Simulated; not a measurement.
# Simulated STM of Ag(533), part 2 of 3

Wanted: filled- and empty-state images of Ag(533).

Plane-wave DFT, PBE, built-in PAW (the session's first sound run).

So far, work function, upper face (eV): step 2 (relaxing the slab) 4.40.

## (3) Band densities for the images

This step: plane-wave DFT, PBE, built-in PAW; Tersoff-Hamann images.

In the Tersoff-Hamann model the current follows the density of the states between the Fermi level and the bias, at the tip's place. That density is a faint tail, so the mesh is dense, empty bands are added and converged tightly, and narrow windows give the spectrum.

Contents of input.yaml:

```yaml
crystal:
  lattice:
    - [2.89206674, 0.0, 0.0]
    - [-1.44603337, 9.48227491, 0.0]
    - [0.0, 0.0, 23.2371915266]
  atoms:
    - { symbol: Ag, position: [0.11627907, 0.23255814, 0.3657929139] }
    - { symbol: Ag, position: [0.488372095, 0.97674419, 0.3926343311] }
    - { symbol: Ag, position: [0.860465115, 0.72093023, 0.4194757484] }
    - { symbol: Ag, position: [0.2334048848, 0.4673311496, 0.4429435036] }
    - { symbol: Ag, position: [0.6065608032, 0.2133252738, 0.4737715477] }
    - { symbol: Ag, position: [0.9758139094, 0.9516561584, 0.50178015] }
    - { symbol: Ag, position: [0.3449321441, 0.6896201351, 0.5281459426] }
    - { symbol: Ag, position: [0.717568052, 0.4344967111, 0.5592308695] }
    - { symbol: Ag, position: [0.0903335337, 0.1805138286, 0.5839310051] }
    - { symbol: Ag, position: [0.4640183911, 0.9281760104, 0.611464105] }
    - { symbol: Ag, position: [0.8366663874, 0.6732974343, 0.634381126] }
kpoints:
  mp_grid: { grid: [20, 8, 1] }
hamiltonian:
  xc: pbe
scf:
  occupations: { method: fermi_dirac, width: 0.05 }
  convergence: { dr2_threshold: 1.0e-09 }
  n_extra_bands: 23
efield:
  axis: 3
  dipole_correction: true
  ramp_position: 0.97
  ramp_width: 0.06
output:
  band_densities:
    - { e_range: [-0.05, 0] }
    - { e_range: [-0.4, 0] }
    - { e_range: [-1.2, 0] }
    - { e_range: [0, 0.05] }
    - { e_range: [0, 0.4] }
    - { e_range: [0, 1.2] }
    - { e_range: [-2.0, -1.8] }
    - { e_range: [-1.8, -1.6] }
    - { e_range: [-1.6, -1.4] }
    - { e_range: [-1.4, -1.2] }
    - { e_range: [-1.2, -1.0] }
    - { e_range: [-1.0, -0.8] }
    - { e_range: [-0.8, -0.6] }
    - { e_range: [-0.6, -0.4] }
    - { e_range: [-0.4, -0.2] }
    - { e_range: [-0.2, 0.0] }
    - { e_range: [0.0, 0.2] }
    - { e_range: [0.2, 0.4] }
    - { e_range: [0.4, 0.6] }
    - { e_range: [0.6, 0.8] }
    - { e_range: [0.8, 1.0] }
    - { e_range: [1.0, 1.2] }
    - { e_range: [1.2, 1.4] }
    - { e_range: [1.4, 1.6] }
    - { e_range: [1.6, 1.8] }
    - { e_range: [1.8, 2.0] }
  band_residual_tolerance: 0.0001
  dos: { projected: true, e_range: [-5, 4] }
  write_potential: true
  write_density: true
  volumetric_format: npy
```

Command:

```
> dft run input.yaml --threads 4 --pin off --max-ram 6144MiB --backend cpu --events-out ev --progress --plain --runs-dir out
```

Numbers of over 12 decimals in the logs are rounded to 6 here.

Log:

```text
[...]
Crystal: 11 atoms, lattice volume = 637.242 Å³
Basis set: ecut = 420 eV, 12399 PW (Γ)
Bands: 128, of which v1, the nominal top of the filled ones, is band 105 counted from 1 (104 counted from 0)
Symmetry: 1 space group operations
[...]
k-points: 82 of 160 (time reversal used)
[...]
SCF iter   1: F=—  HF=-83493.182752 eV  |F-HF|=—  |Δ(HF+E_count)|=         —  Δρ=9.29e-4  dr2=1.41e-2  ethr=1.77e-3  p=-0.003 e·Å  D=-7.59e-4 V/Å  ΔV_dip=0.02 eV  dr2_dipole=1.88e-5  V_vac-E_F(+/−)=4.27/4.25 eV  ⟨swp⟩=7.1  Hψ=43392  notcnv=0  defer=694
[...]
SCF iter   9: F=-83493.196256 eV  HF=-83493.196256 eV  |F-HF|=4.07e-10  |Δ(HF+E_count)|=   1.98e-9  Δρ=2.71e-7  dr2=4.39e-10  ethr=1.00e-12  p=-0.002 e·Å  D=-5.72e-4 V/Å  ΔV_dip=0.01 eV  dr2_dipole=4.73e-14  V_vac-E_F(+/−)=4.39/4.38 eV  ⟨swp⟩=21.4  Hψ=50057  notcnv=0
SCF 1 converged in 9 iterations: F = -83493.196256 eV  dr2 = 4.39e-10
[...]
WARN: The input density's exchange-correlation potential varies sharply where the density is thin. Do not read a vacuum level from v_tot or v_xc, or from such a field of the output density. On a cell that repeats whose density bears no net charge and no dipole along the vacuum's axis use v_es (v_loc + v_h of the components); under efield.dipole_correction with no amplitude use v_es + v_field, which holds any external [...]
SCF converged after 9 iterations
Free energy (F): -83493.196256 eV
[...]
Internal energy: -83493.166470 eV  (E = F + TS)
E sigma→0 (E₀):  -83493.181363 eV
Entropy (-TS):   -0.029786 eV (-2.708 meV/atom)
Fermi energy:    2.031333 eV
Dipole field:    D = -0.000572 V/Å  (p = -0.002013 e·Å, saw-weighted, corrected)
Work function:   Φ+ = 4.3929 eV   Φ− = 4.3796 eV
[...]
--- Band table (eV; the first three rows and the last of 82) ---
  k-point 0: bands = [... 101 lower, -0.7691, -0.7452, -0.3669, 0.2068, 0.9979, 1.9061, 2.6380, 2.8396, ... 19 higher]
  k-point 1: bands = [... 101 lower, -0.7606, -0.7320, -0.4730, 0.3372, 1.0819, 1.7895, 2.5909, 2.6426, ... 19 higher]
  k-point 2: bands = [... 101 lower, -0.7054, -0.7008, -0.5258, 0.5593, 1.2793, 1.5810, 2.0745, 2.6170, ... 19 higher]
  k-point 81: bands = [... 101 lower, 2.2122, 2.7476, 3.1344, 3.2681, 3.4260, 4.1808, 4.2933, 4.8814, ... 19 higher]
--- Band densities, each state counted as filled ---
  window                                       electrons  max residual (eV)  cut levels
  e_range: [-0.05, 0]                           0.150000             4.5e-6           0
  e_range: [-0.4, 0]                            1.287500             4.5e-6           0
  e_range: [-1.2, 0]                            3.750000             4.5e-6           0
  e_range: [0, 0.05]                            0.075000             4.5e-6           0
  e_range: [0, 0.4]                             1.287500             3.6e-5           0
  e_range: [0, 1.2]                             4.325000             4.7e-5           0
  e_range: [-2, -1.8]                           0.637500             1.4e-6           0
  e_range: [-1.8, -1.6]                         0.275000             1.4e-6           0
  e_range: [-1.6, -1.4]                         0.600000             1.4e-6           0
  e_range: [-1.4, -1.2]                         0.475000             1.3e-6           0
  e_range: [-1.2, -1]                           0.500000             1.3e-6           0
  e_range: [-1, -0.8]                           0.687500             1.4e-6           0
  e_range: [-0.8, -0.6]                         0.650000             1.3e-6           0
  e_range: [-0.6, -0.4]                         0.625000             1.3e-6           0
  e_range: [-0.4, -0.2]                         0.525000             1.2e-6           0
  e_range: [-0.2, 0]                            0.762500             4.5e-6           0
  e_range: [0, 0.2]                             0.700000             3.6e-5           0
  e_range: [0.2, 0.4]                           0.587500             3.5e-5           0
  e_range: [0.4, 0.6]                           0.712500             3.6e-5           0
  e_range: [0.6, 0.8]                           0.725000             1.9e-5           0
  e_range: [0.8, 1]                             0.737500             3.0e-5           0
  e_range: [1, 1.2]                             0.862500             4.7e-5           0
  e_range: [1.2, 1.4]                           0.775000             1.9e-5           0
  e_range: [1.4, 1.6]                           0.787500             2.1e-5           0
  e_range: [1.6, 1.8]                           0.512500             1.8e-5           0
  e_range: [1.8, 2]                             1.125000             2.9e-5           0
```

Wall time 5.1 min (4 threads of Arm Neoverse V1, shared host); peak memory 4.5 GiB.

Numbers from this step:

```
energy at zero smearing   : -83493.1814 eV
work function, upper face : 4.393 eV
dipole along the normal   : -0.002013 e·Å
decay constant at -0.05 V : 1.185 Å⁻¹
decay constant at -0.4 V  : 1.128 Å⁻¹
decay constant at -1.2 V  : 1.157 Å⁻¹
decay constant at +0.05 V : 1.077 Å⁻¹
decay constant at +0.4 V  : 1.108 Å⁻¹
decay constant at +1.2 V  : 1.031 Å⁻¹
```

Tip height over the top atom over a1 and a2. Constant current at the density 6.330e-07 e/Å^3, sample bias +0.05 V.

Ten even steps from '_' (1.62 Å) to '@' (3.97 Å):
```
++++++++++++++++++++++++++++++++++++++++
****************************************
########################################
%%%%%%%%%%%%############%%%%%%%%%%%%%%%%
%%%%%%%%%%%%%%%%%%%%%%%%%%%%%%%%%%%%%%%%
@@@@@@@@@@@@@@@@@@@@@@@@@@@@@@@@@@@@@@@@
@@@@@@@@@@@@@@@@@@@@@@@@@@@@@@@@@@@@@@@@
@@@@@@@@@@@@@@@@@@@@@@@@@@@@@@@@@@@@@@@@
@@@@@@@@@@@@@@@@@@@@@@@@@@@@@@@@@@@@@@@@
@@@@@@@@@@@@@@@@@@@@@@@@@@@@@@@@@@@@@@@@
@@@@@@@@@@@@@@@@@@@@@@@@@@@@@@@@@@@@@@@@
@@@@@@@@@@@@@@@@@@@@@@@@@@@@@@@@@@@@@@@@
%%%%%%%%%%%%%%%%%%%%%%%%%%%%%%%%%%%%%%%%
########################################
****************************************
++++++++++++++++++++++++++++++++++++++++
==================++++++++++++++++======
========================================
----------------------------------------
................::::::::::::::::::......
__________________............__________
........................................
----------------------------------------
========================================
```
Columns: a1 from 0 to 0.95; rows upwards: a2 from 0 to 0.958.

Tip height over the top atom over a1 and a2. Constant current at the density 2.332e-05 e/Å^3, sample bias +0.4 V.

Ten even steps from '0' (2.56 Å) to '9' (3.92 Å):
```
66666666666666666666
77777777777777777777
88888888888888888888
88888888888888888888
99999999999999999999
99999999999999999999
99999999999999999999
99999999999999999999
99999999999999999999
88888888888888888888
77777777777777777777
66666666666666666666
44444444444444444444
22222222222222222222
11111111111111111111
00000000000000000000
00000000000000000000
00000000000000000000
00000000000000000000
11111111111111111111
11111111111111111111
22222222222222222222
33333333333333333333
44444444444444444444
```
Columns: a1 from 0 to 0.95; rows upwards: a2 from 0 to 0.958.

Tip height over the top atom over a1 and a2. Constant current at the density 1.161e-04 e/Å^3, sample bias +1.2 V.

Ten even steps from '_' (2.62 Å) to '@' (3.88 Å):
```
****************************************
########################################
%%%%%%%%%%%%%%%%%%%%%%%%%%%%%%%%%%%%%%%%
@@@@@@@@@@@@@@@@@@@@@@@@@@@@@@@@@@@@@@@@
@@@@@@@@@@@@@@@@@@@@@@@@@@@@@@@@@@@@@@@@
@@@@@@@@@@@@@@@@@@@@@@@@@@@@@@@@@@@@@@@@
@@@@@@@@@@@@@@@@@@@@@@@@@@@@@@@@@@@@@@@@
@@@@@@@@@@@@@@@@@@@@@@@@@@@@@@@@@@@@@@@@
@@@@@@@@@@@@@@@@@@@@@@@@@@@@@@@@@@@@@@@@
%%%%%%%%%%%%%%%%%%%%%%%%%%%%%%%%%%%%%%%%
########################################
****************************************
========================================
::::::::::::::::::::::::::::::::::::::::
........................................
________________________________________
________________________________________
________________________________________
........................................
::::::::::::::....................::::::
----------------------------------------
========================================
++++++++++++++++++++++++++++++++++++++++
****************************************
```
Columns: a1 from 0 to 0.95; rows upwards: a2 from 0 to 0.958.

Tip height over the top atom over a1 and a2. Constant current at the density 5.217e-05 e/Å^3, sample bias -1.2 V.

Values in Å, 12 rows by 16 columns, each cell a mean:
```
3.50 3.50 3.50 3.50 3.50 3.50 3.50 3.50 3.50 3.50 3.50 3.50 3.50 3.50 3.50 3.50
3.69 3.69 3.69 3.69 3.68 3.68 3.68 3.68 3.68 3.68 3.68 3.69 3.69 3.69 3.69 3.69
3.82 3.82 3.82 3.82 3.81 3.81 3.81 3.81 3.81 3.82 3.82 3.82 3.82 3.82 3.82 3.82
3.85 3.85 3.85 3.85 3.84 3.84 3.84 3.84 3.85 3.85 3.85 3.85 3.86 3.86 3.86 3.85
3.75 3.75 3.75 3.74 3.74 3.74 3.74 3.75 3.75 3.75 3.75 3.76 3.76 3.76 3.76 3.76
3.50 3.50 3.50 3.49 3.49 3.49 3.49 3.50 3.50 3.50 3.51 3.51 3.51 3.51 3.51 3.51
3.11 3.11 3.11 3.11 3.11 3.11 3.11 3.11 3.12 3.12 3.12 3.12 3.12 3.12 3.12 3.12
2.79 2.79 2.79 2.79 2.79 2.79 2.79 2.79 2.80 2.80 2.80 2.80 2.80 2.80 2.79 2.79
2.78 2.78 2.78 2.78 2.78 2.78 2.78 2.78 2.78 2.78 2.78 2.78 2.78 2.78 2.78 2.78
2.93 2.93 2.93 2.93 2.93 2.93 2.93 2.92 2.92 2.92 2.92 2.92 2.92 2.93 2.93 2.93
3.10 3.10 3.10 3.11 3.11 3.11 3.11 3.11 3.11 3.11 3.11 3.11 3.11 3.11 3.11 3.11
3.30 3.30 3.30 3.30 3.30 3.30 3.31 3.31 3.31 3.31 3.31 3.30 3.30 3.30 3.30 3.30
```
Columns: a1 from 0 to 0.95; rows upwards: a2 from 0 to 0.958.

Density over a1 and a2. Constant height 3.5 Å over the top atom, sample bias +1.2 V.

Ten even steps from '0' (0.23 × 1e-4 e/Å³) to '9' (2.63 × 1e-4 e/Å³):
```
33333333333333333333
44444444444444444444
66666555555555666666
77777777777777777777
88888888888888888888
99999999999999999999
99999999999999999999
99999999999999999999
88888888888888888888
66666666666666666666
44444444444444444444
33333333333333333333
11111111111111111111
00000000000000000000
00000000000000000000
00000000000000000000
00000000000000000000
00000000000000000000
00000000000000000000
00000000000000000000
00000000000000000000
11111111111111111111
22222222222222222222
22222222222222222222
```
Columns: a1 from 0 to 0.95; rows upwards: a2 from 0 to 0.958.

The local density of states 4 A over the top atom by energy, zero at the Fermi level; values in e/(Å³ eV):

```tsv
energy (eV)	mean over the cell	over Ag (atom 11)
-1.90	2.0e-6	5.2e-6
-1.70	1.6e-6	3.8e-6
-1.50	3.9e-6	8.5e-6
-1.30	5.3e-6	1.1e-5
-1.10	6.5e-6	1.3e-5
-0.90	1.3e-5	2.6e-5
-0.70	1.1e-5	2.1e-5
-0.50	1.3e-5	3.0e-5
-0.30	1.6e-5	3.9e-5
-0.10	2.2e-5	5.6e-5
-0.03	5.6e-6	1.4e-5
0.03	4.3e-6	1.1e-5
0.10	2.4e-5	6.0e-5
0.30	1.5e-5	3.6e-5
0.50	3.2e-5	6.9e-5
0.70	5.5e-5	1.0e-4
0.90	4.7e-5	8.7e-5
1.10	3.6e-5	8.1e-5
1.30	7.7e-5	1.5e-4
1.50	9.0e-5	2.1e-4
1.70	1.1e-4	2.7e-4
1.90	1.4e-4	3.0e-4
```

States from -0.4 to 0 eV. The planar mean of the window's density by height over the top atom:

```tsv
height over the top atom (Å)	planar mean of the window's density (e/Å³)
1.50	0.00141
1.75	9.0e-4
2.00	5.6e-4
2.25	3.4e-4
2.50	2.0e-4
2.75	1.2e-4
3.00	7.1e-5
3.25	4.1e-5
3.50	2.4e-5
3.75	1.4e-5
4.00	7.7e-6
4.25	4.4e-6
4.50	2.5e-6
4.75	1.4e-6
5.00	7.8e-7
5.25	4.4e-7
5.50	2.4e-7
5.75	1.4e-7
6.00	7.7e-8
6.25	4.3e-8
6.50	2.4e-8
6.75	1.4e-8
```

Projected DOS per atom over height of the atomic layer and energy from the Fermi level. Layers: Ag Ag Ag Ag Ag Ag Ag Ag Ag Ag Ag from below.

Ten even steps from '0' (0.06 states/eV) to '9' (5.15 states/eV), each cell a mean:
```
00000000000
00000000000
00000000000
00000000000
00000000000
00000000000
00000000000
00000000000
00000000000
00000000000
00000000000
00000000000
00000000000
00000000000
00000000000
00000000000
22332233323
87676767777
98975557999
75664346657
77765656767
56565656565
```
Columns: height of the atomic layer (Å) from 8.5 to 14.7 (not evenly spaced); rows upwards: energy from the Fermi level (eV) from -4.97 to 3.92.

Band density in the ca plane at fractional y = 0.213, with atoms of Ag within 0.2 Å of it.

Ten steps, logarithmic in the rise over the least value, from '0' (0.00 × 1e-3 Å⁻³) to '9' (7.10 × 1e-3 Å⁻³), each cell a mean:
```
00000000123445433356875544565432100000000000
00000000123444433347985544555432100000000000
00000000123444433247985455555432100000000000
00000000123344433347985454555432100000000000
00000000123444433347985544555432100000000000
00000000123446533356765443665432100000000000
00000000124457743345554433775321100000000000
00000000124457643345555433685321100000000000
```
Columns run along c (16.0 Å, from fractional 0.16 to 0.85 of the cell), rows up along a (2.9 Å). Atoms in or near the plane, at fractional coordinates: Ag at (0.37, 0.12), Ag at (0.47, 0.61).

Band density in the ca plane at fractional y = 0.213, with atoms of Ag within 0.2 Å of it.

Values in units of 1e-2 Å⁻³, 5 rows by 16 columns, each cell a mean:
```
0.0 0.0 0.1 0.5 0.8 0.5 0.4 0.8 0.5 0.5 0.7 0.4 0.1 0.0 0.0 0.0
0.0 0.0 0.1 0.4 0.7 0.5 0.8 3.0 0.8 0.4 0.6 0.3 0.1 0.0 0.0 0.0
0.0 0.0 0.1 0.4 0.7 0.5 0.6 1.9 0.6 0.4 0.6 0.3 0.1 0.0 0.0 0.0
0.0 0.0 0.1 0.5 1.0 0.8 0.4 0.6 0.4 0.7 1.0 0.5 0.1 0.0 0.0 0.0
0.0 0.0 0.1 0.6 1.5 1.4 0.4 0.5 0.4 1.2 1.4 0.5 0.1 0.0 0.0 0.0
```
Columns run along c (16.0 Å, from fractional 0.16 to 0.85 of the cell), rows up along a (2.9 Å). Atoms in or near the plane, at fractional coordinates: Ag at (0.37, 0.12), Ag at (0.47, 0.61).

Band density in the ca plane at fractional y = 0.213, with atoms of Ag within 0.2 Å of it.

Values in units of 1e-2 Å⁻³, 5 rows by 16 columns, each cell a mean:
```
0.0 0.0 0.1 1.1 2.1 1.5 1.1 2.4 1.4 1.6 2.2 1.2 0.2 0.0 0.0 0.0
0.0 0.0 0.1 0.8 1.9 1.4 2.1 8.8 2.3 1.3 1.7 0.9 0.2 0.0 0.0 0.0
0.0 0.0 0.1 0.9 1.9 1.3 1.6 5.8 1.8 1.3 1.8 1.0 0.2 0.0 0.0 0.0
0.0 0.0 0.2 1.2 2.8 2.3 1.0 1.6 1.2 2.3 3.0 1.3 0.2 0.0 0.0 0.0
0.0 0.0 0.2 1.4 4.2 4.4 1.0 1.4 1.1 3.5 4.3 1.5 0.2 0.0 0.0 0.0
```
Columns run along c (16.0 Å, from fractional 0.16 to 0.85 of the cell), rows up along a (2.9 Å). Atoms in or near the plane, at fractional coordinates: Ag at (0.37, 0.12), Ag at (0.47, 0.61).

By hand: a state at energy E under a flat barrier decays with κ = 0.512 √(barrier in eV) Å⁻¹. For the window at +0.05 V the mean barrier is 4.39 − (+0.03) = 4.37 eV, so κ = 1.07 Å⁻¹ for states at the zone centre; the fit gives 1.08 Å⁻¹. The two agree.

Over the biases and setpoints the corrugation runs from 1.1 to 2.4 Å.

(Part 2 of 3 ends here.)

[Logs are printed without paths, hosts, clocks, repeated set-up lines and the standing remarks that a program may print on its own settings, such as how far it seeks lower states.]

[Hosts, paths, dates, database ids (printed as entryN), source tags and the programs' standing remarks are cut or masked in the printed files.]
